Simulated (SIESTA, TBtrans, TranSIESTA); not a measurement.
# two Li(110) faces with their outer planes 2.6 Å apart: electron transport, first of a series, part 3 of 3

How does the conductance change along a series of junctions, the first being two Li(110) faces with their outer planes 2.6 Å apart? The current runs along the third cell vector; the first and last atoms are layers of the leads.

SIESTA 5.4.2, TranSIESTA 5.4.2 and TBtrans 5.4.2; PBE, numerical atomic orbitals (SZP), PseudoDojo norm-conserving files converted to PSML; Green functions with half-infinite leads (the session's first sound run).

So far, transmission at the Fermi level: step 4 (T(E) at 0 V, case gap 2.6 Å) 0.849; step 6 (another cell, case gap 3.1 Å) 0.717; step 8 (another cell, case gap 3.6 Å) 0.558.

### 10. T(E) at 0 V, case gap 4.1 Å

This step: PBE, numerical atomic orbitals (SZP), PseudoDojo norm-conserving files converted to PSML; open system by non-equilibrium Green functions (TBtrans 5.4.2).

The input, TBT.fdf:

```
TS.Voltage 0 eV
%block TBT.k
  14 0 0 0.0
  0 18 0 0.0
  0 0 1 0.0
%endblock TBT.k
%block TBT.Contour.line
  from -1.02 eV to 1.02 eV
  delta 0.04 eV
  method mid-rule
%endblock TBT.Contour.line
TBT.T.Bulk true
TBT.DOS.Gf true
TBT.T.Eig 0
TBT.Elecs.Eta 0.0001 eV
%include DEV.fdf
```

The run is started by

```bash
OMP_NUM_THREADS=1 mpirun -n 4 tbtrans TBT.fdf > s3.tbt0.out
```

What it wrote:

```text
[set-up: chosen lines alone; mixer, timer, moment and ruler lines and repeats of a warning are left out throughout]
                           *  WELCOME TO TBtrans  *
reinit: Reading from file TBT.fdf
reinit: System Label: DEV
tbt: Number of transport k-points = 128
tbt: Electronic temperature (reference)             =  300.0000 K
tbt: No applied bias
tbt:           >> Electrodes <<
tbt: >> Left
tbt:   Chemical shift                               =    0.000000 eV
tbt:   Electronic temperature                       =  300.000000 K
[...]
tbt:   Chemical shift                               =    0.000000 eV
tbt:   Electronic temperature                       =  300.000000 K
tbt:   Electrode self-energy imaginary Eta          =  0.1000E-03 eV
ts:              >> TBtrans contour <<
 Left principal cell is perfect!
 Right principal cell is perfect!
Region (4): [A]-device
  [ 5 -- 8 ]
  [ 1 -- 4 ]
  [ 5 -- 7 ]
  [ 9 -- 12 ]
  [ 6 -- 8 ]
Region (2): [TRI] device region
tbt: [memory] sum of electrode and sparse: 1.102 MB
tbt: Estimated file size of DEV.TBT.nc: 1.577 MB
[...]
Currents (ensure entire Fermi function window):
Left -> Right, V [V] / I [A]:  0.00000     V /  0.00000     A
Left -> Right, V [V] / P [W]:  0.00000     V /  0.00000     W
```

Wall time 4.2 s (4 MPI ranks of Arm Neoverse V1, shared host); peak memory 0.19 GiB.

One spin. Table of transmission by energy, zero at the Fermi level:

```csv
energy (eV),transmission
-1.000,0.234
-0.960,0.241
-0.880,0.256
-0.840,0.264
-0.800,0.272
-0.720,0.287
-0.680,0.295
-0.640,0.302
-0.560,0.316
-0.520,0.323
-0.440,0.337
-0.400,0.344
-0.360,0.352
-0.280,0.367
-0.240,0.375
-0.200,0.382
-0.120,0.395
-0.080,0.402
-0.040,0.407
0.000,0.413
0.040,0.418
0.080,0.422
0.120,0.426
0.200,0.431
0.240,0.432
0.280,0.432
0.360,0.431
0.400,0.432
0.440,0.431
0.520,0.424
0.560,0.424
0.640,0.428
0.680,0.429
0.720,0.430
0.800,0.431
0.840,0.423
0.880,0.421
0.960,0.412
1.000,0.414
```

The conductance is 0.412 G0, 0.49 times that of the case gap 2.6 Å. Per area that is a resistance of 0.00262 Ω µm², or 1.37 fΩ m² once the contact resistance of the lead's 0.8630 channels (thermal mean) is taken off.

### 11. The junction at zero bias, case gap 4.6 Å

This step: PBE, numerical atomic orbitals (SZP), PseudoDojo norm-conserving files converted to PSML; open system by non-equilibrium Green functions (TranSIESTA 5.4.2).

Changed here: gap 4.6 Å.

The input, DEV.fdf:

```
SystemLabel DEV
NumberOfAtoms 12
NumberOfSpecies 1
%block ChemicalSpeciesLabel
  1 3 Li
%endblock ChemicalSpeciesLabel
LatticeConstant 1.0 Ang
%block LatticeVectors
  3.440000 0.000000 0.000000
  1.720000 2.432447 0.000000
  0.000000 0.000000 31.356921
%endblock LatticeVectors
AtomicCoordinatesFormat Ang
%block AtomicCoordinatesAndAtomicSpecies
  0.000000 0.000000 1.216224 1
  1.720000 0.000000 3.648671 1
  0.000000 0.000000 6.081118 1
  1.720000 0.000000 8.513566 1
  0.000000 0.000000 10.946013 1
  1.720000 0.000000 13.378460 1
  0.000000 0.000000 17.978460 1
  1.720000 0.000000 20.410908 1
  0.000000 0.000000 22.843355 1
  1.720000 0.000000 25.275802 1
  0.000000 0.000000 27.708250 1
  1.720000 0.000000 30.140697 1
%endblock AtomicCoordinatesAndAtomicSpecies
XC.Functional GGA
XC.Authors PBE
PAO.BasisSize SZP
PAO.EnergyShift 0.01 Ry
PAO.SplitNorm 0.15
Mesh.Cutoff 300 Ry
ElectronicTemperature 300 K
Spin non-polarized
MaxSCFIterations 200
SCF.MustConverge true
SCF.DM.Tolerance 0.002
SCF.H.Tolerance 0.03 eV
TS.SCF.DM.Tolerance 0.0001
TS.SCF.H.Tolerance 2.205e-04 Ry
SCF.Mixer.Method Pulay
SCF.Mixer.Weight 0.05
SCF.Mixer.History 10
WriteMullikenPop 1
PAO.Polarization.NonPerturbative true
%block kgrid.MonkhorstPack
  8 0 0 0.0
  0 10 0 0.0
  0 0 2 0.0
%endblock kgrid.MonkhorstPack
%block TS.Elecs
  Left
  Right
%endblock TS.Elecs
%block TS.Elec.Left
  HS ELEC.TSHS
  chemical-potential Left
  semi-inf-direction -A3
  electrode-position 1
  bulk true
  Eta 0.0001 eV
  Out-of-core true
  tbt.Out-of-core false
%endblock TS.Elec.Left
%block TS.Elec.Right
  HS ELEC.TSHS
  chemical-potential Right
  semi-inf-direction +A3
  electrode-position end -1
  bulk true
  Eta 0.0001 eV
  Out-of-core true
  tbt.Out-of-core false
%endblock TS.Elec.Right
%block TS.ChemPots
  Left
  Right
%endblock TS.ChemPots
%block TS.ChemPot.Left
  mu V/2
  contour.eq
    begin
      C-Left
      T-Left
    end
%endblock TS.ChemPot.Left
%block TS.Contour.C-Left
  part circle
  from -70.0 eV + V/2 to -10 kT + V/2
  points 40
  method g-legendre
%endblock TS.Contour.C-Left
%block TS.Contour.T-Left
  part tail
  from prev to inf
  points 10
  method g-fermi
%endblock TS.Contour.T-Left
%block TS.ChemPot.Right
  mu -V/2
  contour.eq
    begin
      C-Right
      T-Right
    end
%endblock TS.ChemPot.Right
%block TS.Contour.C-Right
  part circle
  from -70.0 eV - V/2 to -10 kT - V/2
  points 40
  method g-legendre
%endblock TS.Contour.C-Right
%block TS.Contour.T-Right
  part tail
  from prev to inf
  points 10
  method g-fermi
%endblock TS.Contour.T-Right
TS.Elecs.Neglect.Principal true
TS.Contours.Eq.Pole 2.5 eV
%block TS.Contours.nEq
  neq
%endblock TS.Contours.nEq
%block TS.Contour.nEq.neq
  part line
  from -|V|/2 - 5 kT to |V|/2 + 5 kT
  delta 0.02 eV
  method mid-rule
%endblock TS.Contour.nEq.neq
Diag.ParallelOverK true
SaveElectrostaticPotential true
DM.UseSaveDM true
SolutionMethod transiesta
TS.Voltage 0 eV
TS.SCF.dQ.Converge false
TS.Contours.nEq.Eta 0.005 eV
```

The run is started by

```bash
OMP_NUM_THREADS=1 mpirun -n 4 siesta DEV.fdf > s4.scf0.out
```

What it wrote:

```text
[...]
initatomlists: Number of atoms, orbitals, and projectors:     12    60    96
siesta: k-grid: Number of k-points = 93
ts: Voltage                                         =    0.0000 Volts
Attempting to read DM, EDM from TSDE file... Failed...
Attempting to read DM from file... Failed...
InitMesh: MESH = 30 x 30 x 360 = 324000
[...]
iscf     Eharris(eV)        E_KS(eV)     FreeEng(eV)     dDmax    Ef(eV) dHmax(eV)
[...]
ts-scf:    7    -2472.905551    -2472.852263    -2472.852263  0.000436 -6.026967  0.043536
[...]
ts-scf:    9    -2472.820298    -2472.840465    -2472.840465  0.000166 -6.026967  0.014675
ts-q:    11.592    11.577     0.416    11.577     0.416  0.662E-03
ts-scf:   10    -2472.831884    -2472.836226    -2472.836226  0.000036 -6.026967  0.002712
[...]
SCF Convergence by DM+H criterion
max |DM_out - DM_in|         :     0.0000356430
max |H_out - H_in|      (eV) :     0.0027115321
     Q(TS) - Q(dev)          :     0.0006620477
SCF cycle converged after 10 iterations
Total charge                  [Q]  :     36.00066
Excess charge                [dQ]  :  6.62048E-04
siesta:         Total =   -2349.436999
siesta:         Fermi =      -6.026967
Job completed
```

Wall time 23 s (4 MPI ranks); peak memory 0.81 GiB.

The open region is not held to a fixed charge; it ends 6.6e-4 electron over neutrality, which is small.

### 12. T(E) at 0 V, case gap 4.6 Å

This step: PBE, numerical atomic orbitals (SZP), PseudoDojo norm-conserving files converted to PSML; open system by non-equilibrium Green functions (TBtrans 5.4.2).

TBT.fdf is that of step 10.

The run is started by

```bash
OMP_NUM_THREADS=1 mpirun -n 4 tbtrans TBT.fdf > s4.tbt0.out
```

What it wrote:

```text
[set-up: chosen lines alone; mixer, timer, moment and ruler lines and repeats of a warning are left out throughout]
                           *  WELCOME TO TBtrans  *
reinit: Reading from file TBT.fdf
reinit: System Label: DEV
tbt: Number of transport k-points = 128
tbt: Electronic temperature (reference)             =  300.0000 K
tbt: No applied bias
tbt:           >> Electrodes <<
tbt: >> Left
tbt:   Chemical shift                               =    0.000000 eV
tbt:   Electronic temperature                       =  300.000000 K
[...]
tbt:   Chemical shift                               =    0.000000 eV
tbt:   Electronic temperature                       =  300.000000 K
tbt:   Electrode self-energy imaginary Eta          =  0.1000E-03 eV
ts:              >> TBtrans contour <<
 Left principal cell is perfect!
 Right principal cell is perfect!
Region (4): [A]-device
  [ 5 -- 8 ]
  [ 1 -- 4 ]
  [ 5 -- 7 ]
  [ 9 -- 12 ]
  [ 6 -- 8 ]
Region (3): [TRI] device region
tbt: [memory] sum of electrode and sparse: 1.095 MB
tbt: Estimated file size of DEV.TBT.nc: 1.577 MB
[...]
Currents (ensure entire Fermi function window):
Left -> Right, V [V] / I [A]:  0.00000     V /  0.00000     A
Left -> Right, V [V] / P [W]:  0.00000     V /  0.00000     W
```

It took 4.3 s on 4 MPI ranks; peak memory 0.19 GiB.

One spin. Table of transmission by energy, zero at the Fermi level:

```csv
energy (eV),transmission
-1.000,0.134
-0.920,0.146
-0.800,0.164
-0.720,0.177
-0.600,0.197
-0.520,0.211
-0.440,0.225
-0.320,0.247
-0.240,0.261
-0.160,0.275
-0.040,0.294
0.000,0.299
0.040,0.304
0.160,0.315
0.240,0.318
0.320,0.318
0.440,0.318
0.520,0.314
0.600,0.315
0.720,0.318
0.800,0.322
0.920,0.314
1.000,0.311
```

The conductance is 0.299 G0, 0.35 times that of the case gap 2.6 Å. The thermopower is negative, since T(E) rises through the Fermi level. By hand: Mott's formula S = −(π²k²T/3e) d ln T/dE has the factor 7.33 µV/K × eV at 300 K; T(−0.05 eV) = 0.2922 and T(+0.05 eV) = 0.3050 give a slope of 0.429 per eV and S ≈ -3.14 µV/K, against -3.11 from the full integral. Per area that is a resistance of 0.00362 Ω µm², or 2.37 fΩ m² once the contact resistance of the lead's 0.8630 channels (thermal mean) is taken off.

### 13. Self-consistent junction, 0 V, case gap 5.2 Å

This step: PBE, numerical atomic orbitals (SZP), PseudoDojo norm-conserving files converted to PSML; open system by non-equilibrium Green functions (TranSIESTA 5.4.2).

Changed here: gap 5.2 Å.

DEV.fdf: that of step 11 with these lines changed.

```diff
@@ -10,3 +10,3 @@
   1.720000 2.432447 0.000000
-  0.000000 0.000000 31.356921
+  0.000000 0.000000 31.956921
 %endblock LatticeVectors
@@ -20,8 +20,8 @@
   1.720000 0.000000 13.378460 1
-  0.000000 0.000000 17.978460 1
-  1.720000 0.000000 20.410908 1
-  0.000000 0.000000 22.843355 1
-  1.720000 0.000000 25.275802 1
-  0.000000 0.000000 27.708250 1
-  1.720000 0.000000 30.140697 1
+  0.000000 0.000000 18.578460 1
+  1.720000 0.000000 21.010908 1
+  0.000000 0.000000 23.443355 1
+  1.720000 0.000000 25.875802 1
+  0.000000 0.000000 28.308250 1
+  1.720000 0.000000 30.740697 1
 %endblock AtomicCoordinatesAndAtomicSpecies
```

The run is started by

```bash
OMP_NUM_THREADS=1 mpirun -n 4 siesta DEV.fdf > s5.scf0.out
```

What it wrote:

```text
[...]
initatomlists: Number of atoms, orbitals, and projectors:     12    60    96
siesta: k-grid: Number of k-points = 93
ts: Voltage                                         =    0.0000 Volts
Attempting to read DM, EDM from TSDE file... Failed...
Attempting to read DM from file... Failed...
InitMesh: MESH = 30 x 30 x 360 = 324000
[...]
iscf     Eharris(eV)        E_KS(eV)     FreeEng(eV)     dDmax    Ef(eV) dHmax(eV)
[...]
ts-scf:    9    -2472.765922    -2472.798268    -2472.798268  0.000270 -6.025453  0.088912
mix: Pulay -- inversion failed, > SVD [rank/size] 4 / 8
[...]
ts-scf:   11    -2472.758974    -2472.766372    -2472.766372  0.000064 -6.025453  0.016172
ts-q:    11.592    11.576     0.417    11.576     0.417  0.108E-02
ts-scf:   12    -2472.774286    -2472.770259    -2472.770259  0.000034 -6.025453  0.000791
[...]
SCF Convergence by DM+H criterion
max |DM_out - DM_in|         :     0.0000340229
max |H_out - H_in|      (eV) :     0.0007914214
     Q(TS) - Q(dev)          :     0.0010803040
SCF cycle converged after 12 iterations
Total charge                  [Q]  :     36.00108
Excess charge                [dQ]  :  1.08030E-03
siesta:         Total =   -2349.378969
siesta:         Fermi =      -6.025453
Job completed
```

It took 24 s on 4 MPI ranks; peak memory 0.8 GiB.

The open region is not held to a fixed charge; it ends 0.0011 electron over neutrality, which is small.

### 14. T(E) at 0 V, case gap 5.2 Å

This step: PBE, numerical atomic orbitals (SZP), PseudoDojo norm-conserving files converted to PSML; open system by non-equilibrium Green functions (TBtrans 5.4.2).

TBT.fdf is that of step 12.

The run is started by

```bash
OMP_NUM_THREADS=1 mpirun -n 4 tbtrans TBT.fdf > s5.tbt0.out
```

What it wrote:

```text
[set-up: chosen lines alone; mixer, timer, moment and ruler lines and repeats of a warning are left out throughout]
                           *  WELCOME TO TBtrans  *
reinit: Reading from file TBT.fdf
reinit: System Label: DEV
tbt: Number of transport k-points = 128
tbt: Electronic temperature (reference)             =  300.0000 K
tbt: No applied bias
tbt:           >> Electrodes <<
tbt: >> Left
tbt:   Chemical shift                               =    0.000000 eV
tbt:   Electronic temperature                       =  300.000000 K
[...]
tbt:   Chemical shift                               =    0.000000 eV
tbt:   Electronic temperature                       =  300.000000 K
tbt:   Electrode self-energy imaginary Eta          =  0.1000E-03 eV
ts:              >> TBtrans contour <<
 Left principal cell is perfect!
 Right principal cell is perfect!
Region (4): [A]-device
  [ 5 -- 8 ]
  [ 1 -- 4 ]
  [ 5 -- 7 ]
  [ 9 -- 12 ]
  [ 6 -- 8 ]
Region (3): [TRI] device region
tbt: [memory] sum of electrode and sparse: 1.085 MB
tbt: Estimated file size of DEV.TBT.nc: 1.577 MB
[...]
Currents (ensure entire Fermi function window):
Left -> Right, V [V] / I [A]:  0.00000     V /  0.00000     A
Left -> Right, V [V] / P [W]:  0.00000     V /  0.00000     W
```

Wall time 4.4 s (4 MPI ranks); peak memory 0.2 GiB.

One spin. Table of transmission by energy, zero at the Fermi level:

energy (eV), transmission and a bar from the least value:
```
   -1.000      0.063 
   -0.960      0.067 #
   -0.880      0.075 ##
   -0.840      0.079 ###
   -0.800      0.084 ####
   -0.720      0.093 #####
   -0.680      0.098 ######
   -0.640      0.103 #######
   -0.560      0.115 #########
   -0.520      0.121 ##########
   -0.440      0.133 ############
   -0.400      0.139 ##############
   -0.360      0.146 ###############
   -0.280      0.160 #################
   -0.240      0.167 ###################
   -0.200      0.174 ####################
   -0.120      0.188 ######################
   -0.080      0.194 #######################
   -0.040      0.200 ########################
    0.000      0.206 #########################
    0.040      0.212 ##########################
    0.080      0.217 ###########################
    0.120      0.221 ############################
    0.200      0.227 #############################
    0.240      0.228 #############################
    0.280      0.229 #############################
    0.360      0.227 #############################
    0.400      0.228 #############################
    0.440      0.228 #############################
    0.520      0.224 #############################
    0.560      0.224 #############################
    0.640      0.227 #############################
    0.680      0.228 #############################
    0.720      0.227 #############################
    0.800      0.231 ##############################
    0.840      0.223 ############################
    0.880      0.222 ############################
    0.960      0.222 ############################
    1.000      0.224 #############################
```

The conductance is 0.206 G0, 0.24 times that of the case gap 2.6 Å. The thermopower is negative, since T(E) rises through the Fermi level. Per area that is a resistance of 0.00525 Ω µm², or 3.99 fΩ m² once the contact resistance of the lead's 0.8630 channels (thermal mean) is taken off.

### 15. Comparing the runs

The series side by side:

```csv
case,conductance (G₀),thermopower (μV/K)
gap 2.6 Å,0.8469,-1.827
gap 3.1 Å,0.7165,-1.878
gap 3.6 Å,0.5575,-1.905
gap 4.1 Å,0.4124,-2.263
gap 4.6 Å,0.2986,-3.111
gap 5.2 Å,0.2059,-4.962
```

The runs together. Transmission against energy, zero at the Fermi level:

```csv
energy (eV),gap 2.6 Å,gap 3.1 Å,gap 3.6 Å,gap 4.1 Å,gap 4.6 Å,gap 5.2 Å
-1.000,0.612,0.501,0.365,0.234,0.134,0.0633
-0.920,0.631,0.525,0.384,0.249,0.146,0.0709
-0.800,0.655,0.551,0.409,0.272,0.164,0.0835
-0.680,0.679,0.579,0.434,0.295,0.184,0.0982
-0.600,0.681,0.591,0.448,0.309,0.197,0.109
-0.520,0.681,0.600,0.461,0.323,0.211,0.121
-0.400,0.726,0.622,0.483,0.344,0.232,0.139
-0.280,0.777,0.654,0.507,0.367,0.254,0.160
-0.200,0.802,0.675,0.524,0.382,0.268,0.174
-0.120,0.816,0.693,0.538,0.395,0.282,0.188
0.000,0.849,0.717,0.558,0.413,0.299,0.206
0.120,0.864,0.735,0.573,0.426,0.312,0.221
0.200,0.877,0.742,0.578,0.431,0.317,0.227
0.280,0.861,0.738,0.579,0.432,0.318,0.229
0.400,0.887,0.738,0.578,0.432,0.318,0.228
0.520,0.868,0.711,0.562,0.424,0.314,0.224
0.600,0.832,0.706,0.563,0.426,0.315,0.226
0.680,0.840,0.710,0.567,0.429,0.318,0.228
0.800,0.825,0.700,0.562,0.431,0.322,0.231
0.920,0.760,0.665,0.543,0.420,0.314,0.223
1.000,0.740,0.648,0.532,0.414,0.311,0.224
```

### 16. Trend over the series

This step: conductance over a series of junctions (SIESTA post-processed).

The members are gathered to read the trend.

The conductance by gap:

```csv
gap (Å),"conductance (G0 = 2e²/h, a cell)"
2.60,0.847
3.10,0.717
3.60,0.558
4.10,0.412
4.60,0.299
5.20,0.206
```

### 17. What came out

```yaml
conductance_gap_2p6_a: 0.847 G₀
conductance_gap_5p2_a: 0.206 G₀
```

What this shows: The conductance goes from 0.847 to 0.206 G0 as the gap goes from 2.6 to 5.2 Å, falling at every step. At the widest gap some transverse wave vectors still pass with T up to 1.00, so this is not plain tunnelling and no barrier height is read from it. In the case gap 2.6 Å the junction passes 98 % of what the lead's channels allow, close to ballistic. The geometry stands as built, unrelaxed. The transverse mesh and the energy step were not refined, so the conductance is not shown to be converged. TranSIESTA warns that the electrodes have fewer than the 20 k-points along the current that it recommends. Of the session's 19 records, 5 are not shown: repeated electrode runs and relaxations, cycles of the same form as earlier ones, some side tests of settings, or summaries that rest on unsound runs.

[Logs are printed without paths, hosts, clocks, repeated set-up lines and the standing remarks that a program may print on its own settings, such as how far it seeks lower states.]

[Hosts, paths, dates, database ids (printed as entryN), source tags and the programs' standing remarks are cut or masked in the printed files.]

[The hand estimate by Mott's formula is printed only where it lies within 25 % of the full integral.]
